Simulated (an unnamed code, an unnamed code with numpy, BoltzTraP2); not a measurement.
# Strain and the band edges of NaTlF2 (invented, CuAu-ordered zincblende type), part 2 of 2

What does a small strain do to the gap and valleys of NaTlF2 (invented, CuAu-ordered zincblende type)? The cell was relaxed beforehand at this level; its volume lies 12.6 % under that of the starting entry.

unnamed code; DFT LDA, scalar-relativistic, plane waves, PAW.

So far. Step 5 (Strained cell: uniform, -0.5 %): The pressure is 0.57 GPa.

### 9. Strained cell: along z, -0.5 %

The same strain reversed: the difference of the two runs gives the linear term.

The cell differs from the one that the last finished run ended in (c 5.788 → 5.730 Å).

Input file input.yaml:

```yaml
crystal:
  lattice:
    - [3.6722013374, 0.0, 0.0]
    - [0.0, 3.6722013374, 0.0]
    - [0.0, 0.0, 5.73038436]
  atoms:
    - { symbol: Na, position: [0.0, 0.0, 0.0] }
    - { symbol: Tl, position: [0.5, 0.5, 0.5] }
    - { symbol: F, position: [0.0, 0.5, 0.201350438] }
    - { symbol: F, position: [0.5, 0.0, 0.798649562] }
kpoints:
  mp_grid: { grid: [6, 6, 4] }
hamiltonian:
  xc: lda
scf:
  occupations: { method: gaussian, width: 0.01 }
  n_extra_bands: 7
output:
  forces: true
  stress: true
  eigenvalues: true
  eigenstates:
    kpoints: [[0.0, 0.5, 0.0], [0.5, 0.0, 0.0], [0.0, 0.0, 0.5], [0.5, 0.5, 0.5]]
  write_potential: true
  volumetric_format: npy
relax:
  adjacent_minimum: "off"
  f_tol: 0.002
  max_steps: 30
```

Started as:

```
> dft run input.yaml --threads 2 --pin off --max-ram 5120MiB --backend cpu --events-out ev --progress --plain --runs-dir out
```

Numbers of over 12 decimals in the logs are rounded to 6 here.

Log:

```text
[...]
Crystal: 4 atoms, lattice volume = 77.275 Å³
Basis set: ecut = 420 eV, 1515 PW (Γ)
Bands: 25, of which v1, the nominal top of the filled ones, is band 18 counted from 1 (17 counted from 0)
Symmetry: 8 space group operations
[...]
k-points: 30 of 144 (time reversal used)
[...]
k-point 29: bands = [... 14 lower, 0.1172, 0.1172, 0.3261, 3.4807, 7.0525, 7.0525, 10.7273, 10.9186, ... 3 higher]
--- Relaxed structure (3 steps of the walk, 3 accepted, 0 SCFs on fresh bases) ---
  F+E_penalty+E_count = -14203.32466698 eV   max|allowed force component| = 4.912e-5 eV/Å
  atoms:
    - { symbol: Na, position: [0, 0.0, 0.0] }
    - { symbol: Tl, position: [0.5, 0.5, 0.5] }
    - { symbol: F, position: [0, 0.5, 0.200824] }
    - { symbol: F, position: [0.5, 0.0, 0.799176] }
[key lines of the parts left out:]
SCF converged after 5 iterations
Free energy (F): -14203.324667 eV
Fermi energy:    4.557981 eV
P = ⅓ Tr σ = 0.2091 GPa (2.091 kbar)
```

Wall time 7.2 s (2 threads of Arm Neoverse V2, shared host); peak memory 0.38 GiB.

From the run's Fermi level; bands 1 to 18 are filled. Levels at the listed points:

| k1 | k2 | k3 | band 16 (eV) | band 17 (eV) | band 18 (eV) | band 19 (eV) | band 20 (eV) | band 21 (eV) |
| --- | --- | --- | --- | --- | --- | --- | --- | --- |
| 0 | 0.5 | 0 | -4.037 | -3.96 | -1.907 | 1.077 | 4.837 | 6.902 |
| 0.5 | 0 | 0 | -4.037 | -3.96 | -1.907 | 1.077 | 4.837 | 6.902 |
| 0 | 0 | 0.5 | -3.963 | -3.963 | -2.496 | 1.372 | 6.775 | 6.775 |
| 0.5 | 0.5 | 0.5 | -4.441 | -4.232 | -1.077 | 2.495 | 2.495 | 6.169 |

### 10. Deformation potentials

Levels of different cells share no zero. Differences between bands need none; single edges are taken against the potential at the nuclei and a deep semicore band.

This step: DFT LDA, scalar-relativistic, plane waves, PAW (unnamed code with numpy post-processing).

Numbers from this step:

* modulus for uniform scaling (Voigt): 36.5 GPa
* conduction volume potential: 2.811 eV, from the deepest semicore band
* valence volume potential: -1.011 eV, from the deepest semicore band
* longitudinal constants: 42.1, 42.1, 48.2 GPa, along x, y and z of the run's Cartesian frame, ions relaxed
* effective acoustic potentials: 3.06, 0.92 eV, electrons and holes, as the scattering model takes them: the volume part, with a shear part where a uniaxial potential or b and d were obtained; below cubic symmetry the r.m.s. over the strain directions that were run, each counted once
* bulk modulus: 32 GPa
* volume deformation potential of the gap: 3.822 eV, dE_gap/dlnV
* pressure coefficient of the gap: -190 meV/GPa

Central differences at +-0.005; hydro per unit volume strain; mean over a degenerate set; potential at the nuclei: smooth potential under a Gaussian of 0.2 Å, mean over atoms; neither reference gives absolute potentials. Deformation, by row:

| strain | band | point | kx (Å⁻¹) | ky (Å⁻¹) | kz (Å⁻¹) | dE/d(strain), from the electrostatic potential at the nuclei (eV) | the same from the deepest semicore band (eV) | lowest branch less the mean (eV) | highest branch less the mean (eV) |
| --- | --- | --- | --- | --- | --- | --- | --- | --- | --- |
| hydro | conduction | X | 0 | -0.856 | 0 | 0.411 | 2.811 | - | - |
| hydro | conduction | Z | 0 | 0 | -0.545 | -0.864 | 1.536 | - | - |
| hydro | valence | A | -0.856 | -0.856 | -0.545 | -3.411 | -1.011 | - | - |
| xx | conduction | X | 0 | -0.856 | 0 | 0.782 | 3.346 | - | - |
| xx | conduction | X | -0.856 | 0 | 0 | 2.483 | 5.047 | - | - |
| xx | conduction | Z | 0 | 0 | -0.545 | -0.798 | 1.766 | - | - |
| xx | valence | A | -0.856 | -0.856 | -0.545 | -3.214 | -0.65 | - | - |
| zz | conduction | X | 0 | -0.856 | 0 | -1.647 | 0.648 | - | - |
| zz | conduction | Z | 0 | 0 | -0.545 | -0.966 | 1.329 | - | - |
| zz | valence | A | -0.856 | -0.856 | -0.545 | -3.417 | -1.121 | - | - |

One per cent more volume, by uniform scaling, moves the gap of 2.16 eV by +38 meV.

### 11. Outcome

| Quantity | Value |
| --- | --- |
| modulus for uniform scaling (Voigt) | 36.5 GPa |
| conduction volume potential | 2.811 eV, from the deepest semicore band |
| valence volume potential | -1.011 eV, from the deepest semicore band |
| longitudinal constants | 42.1, 42.1, 48.2 GPa, along x, y and z of the run's Cartesian frame, ions relaxed |
| effective acoustic potentials | 3.06, 0.92 eV, electrons and holes, as the scattering model takes them: the volume part, with a shear part where a uniaxial potential or b and d were obtained; below cubic symmetry the r.m.s. over the strain directions that were run, each counted once |
| bulk modulus | 32 GPa |
| volume deformation potential of the gap | 3.822 eV, dE_gap/dlnV |
| pressure coefficient of the gap | -190 meV/GPa |

**Reading.** The gap changes by 3.82 eV per unit of uniform volume strain, and by -190 meV per GPa of hydrostatic pressure. Uniform shrinking of the cell narrows the gap. Pressure strains the axes unevenly, so the pressure coefficient follows from the strain along each axis and is not the volume potential over the bulk modulus. Differences between bands need no reference. Shifts of a single edge depend on the reference, and neither one used here is absolute. Spin–orbit coupling is left out, which can shift and split bands of the heavier elements. The structure was built on a prototype and is not known to exist; its stability against other structures was not tested. Heavy hole masses rest on level differences of a few meV, which the changing plane-wave count disturbs at this cutoff; they can be off by a quarter. Below cubic symmetry pressure strains the axes unequally, so the pressure coefficient is built from the potentials along the axes and differs from −a/B.

[Launcher and loader lines and one remark on files are left out of these logs.]

[Logs are printed without paths, hosts, clocks, repeated set-up lines and the standing remarks that a program may print on its own settings, such as how far it seeks lower states.]

[Hosts, paths, dates, database ids (printed as entryN), source tags and the programs' standing remarks are cut or masked in the printed files.]
